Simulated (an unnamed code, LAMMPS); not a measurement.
# How settings change the result for Li+ TFSI- in a fluorinated ether (TTE) at 400 K (106 atoms), part 3 of 4

Aim: see how far forces, energy, pressure and gap of Li+ TFSI- in a fluorinated ether (TTE) at 400 K (106 atoms) move when the settings change, and what each change costs. A setting counts as converged where the r.m.s. difference of forces stays under 1 % of the r.m.s. force.

unnamed code; Kohn-Sham DFT, PBE+D3(BJ), PAW (set soft_2), plane waves.

The cell: 46 F, 27 C, 9 O, 20 H, 1 N, 2 S and 1 Li. The network of contacts between molecules at the start is that of the classical potential that made the cell. The density was typed from a rule of thumb and may lie off the real one at this temperature. Only the Γ point is sampled in the main run, in a cell whose shortest periodic width is 11 Å.

So far. Step 5 (Charge -1 (smearing 0.025 eV, spin polarised)): Forces differ from the reference by 91 meV/Å r.m.s., 8.8 % of their size. It took 46 s and 14 cycles; the reference's time can't be set against it, since the two runs asked for unlike analyses. The charged cell sits on a uniform background, and 2 levels, counted over both spins, are partly filled, with a moment of 0.00 μB; smearing, self-interaction or a start without moments can each leave the charge so.

## 7. JTH PAW set (1500 eV)

Another set of potentials is tried, to see how much of the result hangs on them. Both sets freeze the same number of core electrons. Besides, the cutoff goes from 420 to 1500 eV.

This step: Kohn-Sham DFT, PBE+D3(BJ), PAW (jth set), plane waves (unnamed code).

input.yaml reads:

```yaml
crystal:
  lattice:
    - [11.47672, 0.0, 0.0]
    - [0.0, 11.47672, 0.0]
    - [0.0, 0.0, 11.47672]
  atoms:
    [... the 106 atom lines of step 3 ...]
kpoints:
  mp_grid: { grid: [1, 1, 1] }
hamiltonian:
  xc: pbe
  dispersion: d3bj
  pseudopotentials: { kind: paw, source: jth }
scf:
  occupations: { method: fixed }
output:
  forces: true
  stress: true
  populations: true
  dos:
    method: { smearing: { sigma: 0.15 } }
    de: 0.1
    projected: { site_lists: { C: [C], F: [F], H: [H], Li: [Li], "N": ["N"] } }
  eigenvalues: true
```

Started as:

```sh
> dft run input.yaml --threads 4 --pin off --max-ram 15872MiB --backend cpu --events-out ev --progress --plain --runs-dir out
```

Numbers of over 12 decimals in the logs are rounded to 6 here.

The program printed:

```text
Warning: <dir> the checks of this F dataset prove no rule for summing its radial tables, as where they were carried onto another mesh than they were made on, and Gregory's rule is taken, under which a leading mesh point left out moves its sums only by what lay on the interval it spanned. [...]
Warning: <dir> the checks of this C dataset prove no rule for summing its radial tables, as where they were carried onto another mesh than they were made on, and Gregory's rule is taken, under which a leading mesh point left out moves its sums only by what lay on the interval it spanned. [...]
Warning: <dir> the checks of this O dataset prove no rule for summing its radial tables, as where they were carried onto another mesh than they were made on, and Gregory's rule is taken, under which a leading mesh point left out moves its sums only by what lay on the interval it spanned. [...]
Warning: <dir> the checks of this H dataset prove no rule for summing its radial tables, as where they were carried onto another mesh than they were made on, and Gregory's rule is taken, under which a leading mesh point left out moves its sums only by what lay on the interval it spanned. [...]
Warning: <dir> the checks of this N dataset prove no rule for summing its radial tables, as where they were carried onto another mesh than they were made on, and Gregory's rule is taken, under which a leading mesh point left out moves its sums only by what lay on the interval it spanned. [...]
Warning: <dir> the checks of this S dataset prove no rule for summing its radial tables, as where they were carried onto another mesh than they were made on, and Gregory's rule is taken, under which a leading mesh point left out moves its sums only by what lay on the interval it spanned. [...]
Warning: <dir> the checks of this Li dataset prove no rule for summing its radial tables, as where they were carried onto another mesh than they were made on, and Gregory's rule is taken, under which a leading mesh point left out moves its sums only by what lay on the interval it spanned. [...]
[...]
Crystal: 106 atoms, lattice volume = 1511.657 Å³
Basis set: ecut = 1500 eV, 199229 PW (Γ), exchange–correlation on 432×432×432 points (8 copies of the dense FFT grid, shifted against one another)
Bands: 368, of which v1, the nominal top of the filled ones, is band 262 counted from 1 (261 counted from 0)
Symmetry: 1 space group operations
[...]
k-points: 1
[...]
SCF iter   1: F=—  HF=-51818.847551 eV  |F-HF|=—  |Δ(HF+E_count)|=         —  Δρ=1.17e-1  dr2=2.17e2  ethr=3.10e-3  ⟨swp⟩=7.0  Hψ=3974  notcnv=0  defer=102
[...]
SCF iter  10: F=—  HF=-51743.670296 eV  |F-HF|=—  |Δ(HF+E_count)|=   2.21e-6  Δρ=1.23e-5  dr2=1.58e-6  ethr=1.61e-9  ⟨swp⟩=3.0  Hψ=800  notcnv=0  defer=104
SCF iter  11: F=-51743.670296 eV  HF=-51743.670296 eV  |F-HF|=3.35e-8  |Δ(HF+E_count)|=   7.86e-9  Δρ=2.94e-6  dr2=8.32e-8  ethr=1.91e-11  ⟨swp⟩=48.0  Hψ=4932  notcnv=0
SCF 1 converged in 11 iterations: F = -51743.670296 eV  dr2 = 8.32e-8
[...]
SCF converged after 11 iterations
Free energy (F): -51743.670296 eV
[...]
Internal energy: -51743.670296 eV  (E = F + TS)
E sigma→0 (E₀):  -51743.670296 eV
Fermi energy:    -0.798725 eV
[...]
Σ components = -51743.670296   (vs F -51743.670296, Δ=0.00e0)
--- Forces (eV/Å), atoms counted from 1 ---
  atom   1  F     -0.14874237     1.97591578     1.38336760
  atom   2  C     -2.05962918    -1.97925234    -1.51547906
  atom   3  F      0.21847976     0.39125181    -0.78342019
  atom   4  C      1.00108634     1.98476909     2.32854468
[...]
atom 106  Li    -0.47409480     0.62025196     0.30346695
  max |Σ_I F_I| component: 7.70e-5 eV/Å
--- Stress (GPa, compression-positive) ---
        2.246140       0.383628       0.179014
        0.383628       1.557455       0.572328
        0.179014       0.572328       1.165901
  P = ⅓ Tr σ = 1.6565 GPa (16.565 kbar)
--- Band table (eV) ---
[...]
--- Löwdin populations: 106 sites ---
  site symbol       q [e]
     0      F      7.2549
     1      C      3.5256
     2      F      7.2291
[...]
105     Li      2.9723
  spilling = 0.010779 (of n_electrons = 524.000000)
```

Elapsed: 4.7 min, on 4 threads of Arm Neoverse V1, shared host; peak memory 12 GiB; 18 min of CPU time.

The program notes that it cut back its work space to fit the memory limit. Further notices: radial quadrature taken.

Keys that differ from the reference: hamiltonian.pseudopotentials.kind = "paw" and hamiltonian.pseudopotentials.source = "jth".

Forces differ from the reference by 60 meV/Å r.m.s., 5.8 % of their size; the pressure by +0.16 GPa and the gap by -0.0092 eV. It took 4.7 min and 11 cycles; the reference's time can't be set against it, since the two runs asked for unlike analyses.

## 8. Cutoff 600 eV

The basis is enlarged, to see how much basis error the reference still holds. It goes from 420 to 600 eV.

This step: Kohn-Sham DFT, PBE+D3(BJ), PAW (set soft_2), plane waves (unnamed code).

input.yaml, as its differences from that of step 7:

```diff
@@ -12,3 +12,2 @@
   dispersion: d3bj
-  pseudopotentials: { kind: paw, source: jth }
 scf:
@@ -18,3 +17,3 @@
   stress: true
-  populations: true
+  populations: intrinsic
   dos:
@@ -24 +23,3 @@
   eigenvalues: true
+basis:
+  ecutwfc: "600 eV"
```

The program printed:

```text
[...]
Crystal: 106 atoms, lattice volume = 1511.657 Å³
Basis set: ecut = 600 eV, 50541 PW (Γ), exchange–correlation on 192×192×192 points (8 copies of the dense FFT grid, shifted against one another)
Bands: 368, of which v1, the nominal top of the filled ones, is band 262 counted from 1 (261 counted from 0)
Symmetry: 1 space group operations
[...]
k-points: 1
[...]
SCF iter   1: F=—  HF=-51745.052805 eV  |F-HF|=—  |Δ(HF+E_count)|=         —  Δρ=5.69e-3  dr2=3.76e-1  ethr=1.77e-3  ⟨swp⟩=4.0  Hψ=1373  notcnv=0  defer=102
[...]
SCF iter   8: F=—  HF=-51744.959518 eV  |F-HF|=—  |Δ(HF+E_count)|=   9.76e-9  Δρ=4.56e-6  dr2=1.89e-7  ethr=4.54e-10  ⟨swp⟩=3.0  Hψ=513  notcnv=0  defer=104
SCF iter   9: F=-51744.959518 eV  HF=-51744.959518 eV  |F-HF|=9.02e-10  |Δ(HF+E_count)|=   4.43e-8  Δρ=1.44e-6  dr2=1.91e-8  ethr=1.91e-11  ⟨swp⟩=21.0  Hψ=2506  notcnv=0
SCF 1 converged in 9 iterations: F = -51744.959518 eV  dr2 = 1.91e-8
[...]
SCF converged after 9 iterations
Free energy (F): -51744.959518 eV
[...]
Internal energy: -51744.959518 eV  (E = F + TS)
E sigma→0 (E₀):  -51744.959518 eV
Fermi energy:    -0.797628 eV
[...]
Σ components = -51744.959518   (vs F -51744.959518, Δ=0.00e0)
--- Forces (eV/Å), atoms counted from 1 ---
  atom   1  F     -0.17435535     2.04445507     1.41089310
  atom   2  C     -2.08935817    -1.98953766    -1.64804744
  atom   3  F      0.25904757     0.32047909    -0.68602983
  atom   4  C      1.16301040     1.95680201     2.39349062
[...]
atom 106  Li    -0.46919724     0.61927777     0.29078824
  max |Σ_I F_I| component: 5.29e-5 eV/Å
--- Stress (GPa, compression-positive) ---
        2.071231       0.438988       0.159001
        0.438987       1.387179       0.562133
        0.159002       0.562133       0.987560
  P = ⅓ Tr σ = 1.4820 GPa (14.820 kbar)
--- Band table (eV) ---
[...]
--- intrinsic populations: 106 sites ---
  site symbol       q [e]
     0      F      7.2943
     1      C      3.6069
     2      F      7.2750
[...]
105     Li      2.2610
  spilling = -0.000000 (of n_electrons = 524.000000)
```

Elapsed: 45 s, on 4 threads; peak memory 3 GiB; 2.8 min of CPU time.

Forces differ from the reference by 4.7 meV/Å r.m.s., 0.45 % of their size, within a tolerance of 1 %; the energy by -5.1 meV/atom. It took 45 s and 9 cycles; the reference's time can't be set against it, since the two runs asked for unlike analyses.

## 9. Support functions medium

With localised support functions most steps grow linearly with size, though the diagonalisation grows faster unless the density matrix is cut; this run measures error and cost at this size. Besides, the program derives a nominal cutoff of 631 eV for this run, against the reference's 420.

This step: Kohn-Sham DFT, PBE+D3(BJ), PAW (set soft_2), localised support functions (medium) (unnamed code).

input.yaml, the sections that differ from step 8:

```yaml
scf:
  occupations: { method: fixed }
  eigensolver: { kind: { support_functions: { accuracy: medium } } }
  max_iter: 150
output:
  forces: true
  stress: true
  populations: true
  dos:
    method: { smearing: { sigma: 0.1 } }
    de: 0.1
    projected: { site_lists: { C: [C], F: [F], H: [H], Li: [Li], "N": ["N"] } }
  eigenvalues: true
# crystal, kpoints, hamiltonian: as in step 8
# basis: removed
```

The program printed:

```text
[...]
Warning: basis.ecutwfc = 631 eV, auto-derived: no grid that the accuracy of the support functions lays serves the files at the lower one that their records recommend; a deck with other species or settings can derive another value
[...]
Crystal: 106 atoms, lattice volume = 1511.657 Å³
Basis set: ecut = 631 eV, 54435 PW (Γ), exchange–correlation on 192×192×192 points (8 copies of the dense FFT grid, shifted against one another)
Bands: 315, of which v1, the nominal top of the filled ones, is band 262 counted from 1 (261 counted from 0)
Symmetry: 1 space group operations
k-points: 1
[...]
SCF iter   1: F=—  HF=-51775.355038 eV  |F-HF|=—  |Δ(HF+E_count)|=         —  Δρ=1.14e-1  dr2=1.66e2  ethr=1.00e-1
[...]
SCF iter  12: F=—  HF=-51745.133033 eV  |F-HF|=—  |Δ(HF+E_count)|=   3.69e-3  Δρ=1.48e-5  dr2=3.59e-6  ethr=2.84e-9  κ⁻¹=2.0e-5(r=7)
SCF iter  13: F=-51745.134410 eV  HF=-51745.134411 eV  |F-HF|=5.58e-7  |Δ(HF+E_count)|=   1.38e-3  Δρ=7.85e-6  dr2=9.05e-7  ethr=6.86e-10
SCF 1 converged in 13 iterations: F = -51745.153753 eV  dr2 = 9.05e-7
[...]
SCF converged after 13 iterations
[...]
Free energy (F): -51745.153753 eV
[...]
Internal energy: -51745.153753 eV  (E = F + TS)
E sigma→0 (E₀):  -51745.153753 eV
Fermi energy:    -0.798048 eV
[...]
Σ components = -51745.153753   (vs F -51745.153753, Δ=0.00e0)
--- Forces (eV/Å), atoms counted from 1 ---
  atom   1  F     -0.17485246     2.04610602     1.41143732
  atom   2  C     -2.08957510    -1.98992419    -1.64835589
  atom   3  F      0.25874803     0.31953130    -0.68465311
  atom   4  C      1.16307778     1.95664999     2.39395864
[...]
atom 106  Li    -0.46970564     0.61921753     0.29076206
  max |Σ_I F_I| component: 4.36e-3 eV/Å
--- Stress (GPa, compression-positive) ---
        2.066233       0.439048       0.158322
        0.439049       1.380204       0.561065
        0.158324       0.561068       0.982374
  P = ⅓ Tr σ = 1.4763 GPa (14.763 kbar)
--- Band table (eV) ---
[...]
--- Löwdin populations: 106 sites ---
  site symbol       q [e]
     0      F      7.2568
     1      C      3.5263
     2      F      7.2308
[...]
105     Li      2.2580
  spilling = 0.010772 (of n_electrons = 524.000000)
[...]
```

Run time: 4.2 min. Hardware: 4 threads; peak memory 4.3 GiB; 16 min of CPU time.

Keys that differ from the reference: support_functions.accuracy = "medium" and scf.max_iter = 150.

Forces differ from the reference by 5.6 meV/Å r.m.s., 0.54 % of their size, within a tolerance of 1 %; the energy by -7.0 meV/atom. It took 4.2 min and 13 cycles; the reference's time can't be set against it, since the two runs asked for unlike analyses.

## 10. RPW86 exchange with PBE correlation+rVV10

The model changes to rPW86 exchange with PBE correlation+rVV10: the semilocal functional is swapped along with the treatment of dispersion, so the differences belong to both.

This step: Kohn-Sham DFT, rPW86 exchange with PBE correlation+rVV10, PAW (set soft_2), plane waves (unnamed code).

input.yaml, the sections that differ from step 9:

```yaml
hamiltonian:
  xc: { exchange: rpw86, correlation: pbe }
  dispersion: rvv10
scf:
  occupations: { method: fixed }
output:
  forces: true
  stress: true
  populations: true
  dos:
    method: { smearing: { sigma: 0.15 } }
    de: 0.1
    projected: { site_lists: { C: [C], F: [F], H: [H], Li: [Li], "N": ["N"] } }
  eigenvalues: true
# crystal, kpoints: as in step 9
```

The program printed:

```text
[...]
Crystal: 106 atoms, lattice volume = 1511.657 Å³
Basis set: ecut = 420 eV, 29423 PW (Γ), exchange–correlation on 180×180×180 points (8 copies of the dense FFT grid, shifted against one another)
Bands: 368, of which v1, the nominal top of the filled ones, is band 262 counted from 1 (261 counted from 0)
Symmetry: 1 space group operations
[...]
k-points: 1
[... 8 lines on functional and potentials left out ...]
rVV10 density: all electrons in the spheres
[...]
SCF iter   1: F=—  HF=-52169.737236 eV  |F-HF|=—  |Δ(HF+E_count)|=         —  Δρ=1.03e-2  dr2=8.60e-1  ethr=1.77e-3  ⟨swp⟩=4.0  Hψ=1373  notcnv=0  defer=101
[...]
SCF iter   8: F=—  HF=-52169.517328 eV  |F-HF|=—  |Δ(HF+E_count)|=   2.87e-7  Δρ=5.61e-6  dr2=2.86e-7  ethr=8.51e-10  ⟨swp⟩=3.0  Hψ=491  notcnv=0  defer=103
SCF iter   9: F=-52169.517328 eV  HF=-52169.517328 eV  |F-HF|=1.02e-8  |Δ(HF+E_count)|=   1.26e-7  Δρ=1.88e-6  dr2=3.80e-8  ethr=1.91e-11  ⟨swp⟩=20.0  Hψ=2392  notcnv=0
SCF 1 converged in 9 iterations: F = -52169.517328 eV  dr2 = 3.80e-8
[...]
SCF converged after 9 iterations
Free energy (F): -52169.517328 eV
[...]
Internal energy: -52169.517328 eV  (E = F + TS)
E sigma→0 (E₀):  -52169.517328 eV
Fermi energy:    -0.901792 eV
[...]
Σ components = -52169.517328   (vs F -52169.517328, Δ=0.00e0)
--- Forces (eV/Å), atoms counted from 1 ---
  atom   1  F     -0.02981647     1.69981991     1.25093721
  atom   2  C     -2.16676939    -1.93669985    -1.19280735
  atom   3  F      0.09947663     0.57843323    -1.05578482
  atom   4  C      0.82920834     1.80101871     2.13351684
[...]
atom 106  Li    -0.42962066     0.60817614     0.31903454
  max |Σ_I F_I| component: 2.98e-4 eV/Å
--- Stress (GPa, compression-positive) ---
        3.031833       0.375289       0.258335
        0.375289       2.380282       0.604928
        0.258336       0.604929       1.951819
  P = ⅓ Tr σ = 2.4546 GPa (24.546 kbar)
--- Band table (eV) ---
[...]
--- Löwdin populations: 106 sites ---
  site symbol       q [e]
     0      F      7.2592
     1      C      3.5155
     2      F      7.2335
[...]
105     Li      2.2660
  spilling = 0.010803 (of n_electrons = 524.000000)
```

The job ended after 40 s (4 threads; peak memory 2.5 GiB; 2.5 min of CPU time).

Keys that differ from the reference: hamiltonian.dispersion = "rvv10", hamiltonian.xc removed, hamiltonian.xc.correlation = "pbe" and hamiltonian.xc.exchange = "rpw86".

Forces differ from the reference by 225 meV/Å r.m.s., 22 % of their size; the pressure by +0.96 GPa and the gap by -0.11 eV.

## 11. K-mesh 2×2×2

A denser mesh tests the sampling of the Brillouin zone.

This step: Kohn-Sham DFT, PBE+D3(BJ), PAW (set soft_2), plane waves (unnamed code).

input.yaml, the sections that differ from step 10:

```yaml
kpoints:
  mp_grid: { grid: [2, 2, 2] }
hamiltonian:
  xc: pbe
  dispersion: d3bj
output:
  forces: true
  stress: true
  populations: true
  dos:
    method: { smearing: { sigma: 0.1 } }
    de: 0.1
    projected: { site_lists: { C: [C], F: [F], H: [H], Li: [Li], "N": ["N"] } }
  eigenvalues: true
# crystal, scf: as in step 10
```

The program printed:

```text
[...]
Crystal: 106 atoms, lattice volume = 1511.657 Å³
Basis set: ecut = 420 eV, 29423 PW (Γ), exchange–correlation on 160×160×160 points (8 copies of the dense FFT grid, shifted against one another)
Bands: 368, of which v1, the nominal top of the filled ones, is band 262 counted from 1 (261 counted from 0)
Symmetry: 1 space group operations
[...]
k-points: 8
[...]
SCF iter   1: F=—  HF=-51744.541240 eV  |F-HF|=—  |Δ(HF+E_count)|=         —  Δρ=5.61e-3  dr2=3.73e-1  ethr=1.77e-3  ⟨swp⟩=4.1  Hψ=10955  notcnv=0  defer=816
[...]
SCF iter   8: F=—  HF=-51744.443760 eV  |F-HF|=—  |Δ(HF+E_count)|=   2.13e-8  Δρ=4.58e-6  dr2=1.88e-7  ethr=4.46e-10  ⟨swp⟩=3.0  Hψ=4269  notcnv=0  defer=820
SCF iter   9: F=-51744.443760 eV  HF=-51744.443760 eV  |F-HF|=8.08e-10  |Δ(HF+E_count)|=   5.06e-8  Δρ=1.44e-6  dr2=1.94e-8  ethr=1.91e-11  ⟨swp⟩=19.2  Hψ=19253  notcnv=0
SCF 1 converged in 9 iterations: F = -51744.443760 eV  dr2 = 1.94e-8
[...]
SCF converged after 9 iterations
Free energy (F): -51744.443760 eV
[...]
Internal energy: -51744.443760 eV  (E = F + TS)
E sigma→0 (E₀):  -51744.443760 eV
Fermi energy:    -0.796403 eV
[...]
Σ components = -51744.443760   (vs F -51744.443760, Δ=0.00e0)
--- Forces (eV/Å), atoms counted from 1 ---
  atom   1  F     -0.17303085     2.04117337     1.41014713
  atom   2  C     -2.08011921    -1.98663872    -1.64399661
  atom   3  F      0.25751295     0.32483371    -0.69254363
  atom   4  C      1.15547587     1.95759534     2.38974445
[...]
atom 106  Li    -0.46814941     0.61946194     0.29046635
  max |Σ_I F_I| component: 4.83e-5 eV/Å
--- Stress (GPa, compression-positive) ---
        2.088800       0.431927       0.159735
        0.431926       1.401840       0.566411
        0.159735       0.566410       1.000943
  P = ⅓ Tr σ = 1.4972 GPa (14.972 kbar)
--- Band table (eV; the first three rows and the last of 8) ---
[...]
--- Löwdin populations: 106 sites ---
  site symbol       q [e]
     0      F      7.2572
     1      C      3.5260
     2      F      7.2309
[...]
105     Li      2.2578
  spilling = 0.010760 (of n_electrons = 524.000000)
```

The job ended after 4.2 min (4 threads; peak memory 10 GiB).

Forces differ from the reference by 0.47 meV/Å r.m.s., 0.045 % of their size, well within a tolerance of 1 %; the energy by -0.27 meV/atom. It took 4.2 min and 9 cycles; the reference's time can't be set against it, since the two runs asked for unlike analyses.

## 12. Cost against change

Differences are against the plane-wave reference (Kohn-Sham DFT, PBE+D3(BJ), PAW (set soft_2), plane waves), whose r.m.s. force component is 1.04 eV/Å. Energies are set beside the reference only for runs with its functional, potentials and electron count. The program adds a Pulay correction for the finite basis to its stress, so pressure follows the cutoff otherwise than in a code without one. Times are for 4 threads of Arm Neoverse V1, shared host. The reference's time includes ELF and grids, which some other runs skip.

| run | Δ force, r.m.s. (meV/Å) | share of r.m.s. force (%) | Δ energy (meV/atom) | Δ pressure (GPa) | Δ gap (eV) | cycles | time | host memory (GiB) |
| --- | --- | --- | --- | --- | --- | --- | --- | --- |
| reference | - | - | - | - | - | 9 | 29 s | 1.9 |
| cutoff 350 eV | 25.6 | 2.46 | 61.7 | 0.0902 | -0.0023 | 9 | 21 s | 1.5 |
| charge -1 (smearing 0.025 eV, spin polarised) | 91.2 | 8.77 | - | - | - | 14 | 46 s | 2.9 |
| support functions low | 5.67 | 0.546 | -6.97 | -0.0157 | 0.0011 | 11 | 3.5 min | 4.0 |
| JTH PAW set (1500 eV) | 60.1 | 5.78 | - | 0.163 | -0.0092 | 11 | 4.7 min | 12 |
| cutoff 600 eV | 4.67 | 0.450 | -5.14 | -0.0118 | -3.0e-4 | 9 | 45 s | 3.0 |
| support functions medium | 5.57 | 0.536 | -6.97 | -0.0175 | -3.0e-4 | 13 | 4.2 min | 4.3 |
| rPW86 exchange with PBE correlation+rVV10 | 225 | 21.6 | - | 0.961 | -0.107 | 9 | 40 s | 2.5 |
| k-mesh 2×2×2 | 0.473 | 0.0455 | -0.271 | 0.0034 | -0.0013 | 9 | 4.2 min | 10 |

(Part 3 of 4 ends here.)

[Logs are printed without paths, hosts, clocks, repeated set-up lines and the standing remarks that a program may print on its own settings, such as how far it seeks lower states.]

[Hosts, paths, dates, database ids (printed as entryN), source tags and the programs' standing remarks are cut or masked in the printed files.]
